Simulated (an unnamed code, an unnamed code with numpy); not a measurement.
## SiC (2H polytype, cell built by hand): Seebeck coefficient, 600 K against p-type doping, fitted and tested on a withheld row

System: SiC (2H polytype, cell built by hand), 2 Si and 2 C in the cell, space group P6_3mc. Cell as run: a = 3.076, b = 3.076, c = 5.049 Å, angles 90.0, 90.0, 120.0°, 4 atoms. From the study “SiC (2H polytype, cell built by hand): band edges, effective masses and transport”.

Method: DFT r2SCAN, scalar-relativistic, plane waves, PAW; PAW set soft_1 (unnamed code). Settings shared by all rows: cutoff 500 eV. Semilocal functionals usually give gaps that are too small, and light masses that are too light along with them. The cell was built by hand with ideal stacking and relaxed free-standing, without a substrate.

Boltzmann transport in rigid bands with a constant relaxation time, without phonon drag. Mean of the diagonal.

The table, with one value held back:

```
p-type doping (cm⁻³)  Seebeck coefficient, 600 K (μV/K)
            1.000e17                              873.7
            1.000e18                              675.3
            3.000e18                              580.7
            1.000e19                              477.3
            3.000e19                              383.6
            1.000e20                                  ?
            3.000e20                              197.5
            1.000e21                              117.8
```

What Seebeck coefficient, 600 K should the row at p-type doping = 1.000e20 cm⁻³ hold? Fit a suitable law to the other rows.

**Law.** For a non-degenerate semiconductor the Seebeck coefficient moves by (k/e) ln 10 = 198 μV/K for each decade of carriers, a straight line in log10 n. Only rows with |S| over 200 μV/K (a picked bound, near the onset of degeneracy) and past any maximum of |S| are used. In symbols, S = c0 + c1 log10 n, with Seebeck coefficient, 600 K in μV/K.

**Fit.** Least squares on 5 rows: the means are 18.3908 for log10 n and 598.12 for the value; the sums about the means are Sxx = 3.64543 and Sxy = -721.555. So c1 = Sxy/Sxx = -197.934 and c0 = 598.12 − c1 × 18.3908 = 4238.28.

```
p-type doping (cm⁻³)  log10 n  computed     fit  computed − fit
            1.000e17       17     873.7  873.40            0.30
            1.000e18       18     675.3  675.47           -0.17
            3.000e18   18.477     580.7  581.05           -0.35
            1.000e19       19     477.3  477.53           -0.23
            3.000e19   19.477     383.6  383.12            0.48
```

The slope is -198 μV/K a decade, 100 % of the non-degenerate 198.

**Prediction.** At p-type doping = 1.000e20 cm⁻³, log10 n = 20, so the law predicts 279.60 μV/K. The computed value is 283.1 μV/K, 3.50 above the prediction (1.3 % of it). The row lies beyond the fitted rows, so this is an extrapolation. The miss is 11 times the rms residual of the fit, 0.32.

Measured cost of this study's runs, whether or not they are used above (unnamed code, r2SCAN, SiC, 4 atoms, cutoff 500 eV), all on 4 threads of Intel Xeon at 2.50GHz (Skylake/Cascade Lake), shared host:

| run | k-mesh | dense mesh | runs | wall time |
| --- | --- | --- | --- | --- |
| SCF | 6×6×4 | – | 1 | 2.6 s |
| cell relaxation | 9×9×4 | – | 2 | 11 to 15 s each |
| SCF, dense-mesh levels and bands, from a saved state | 9×9×4 | 18×18×8 | 1 | 10 s |
| SCF and states at listed k-points, from a saved state | 9×9×4 | – | 3 | 3.4 to 10 s each |

Each time is that of one step. Some steps read the files of earlier runs, which need not all be listed here.

[Launcher and loader lines and one remark on files are left out of these logs.]

[Logs are printed without paths, hosts, clocks, repeated set-up lines and the standing remarks that a program may print on its own settings, such as how far it seeks lower states.]

[Hosts, paths, dates, database ids (printed as entryN), source tags and the programs' standing remarks are cut or masked in the printed files.]
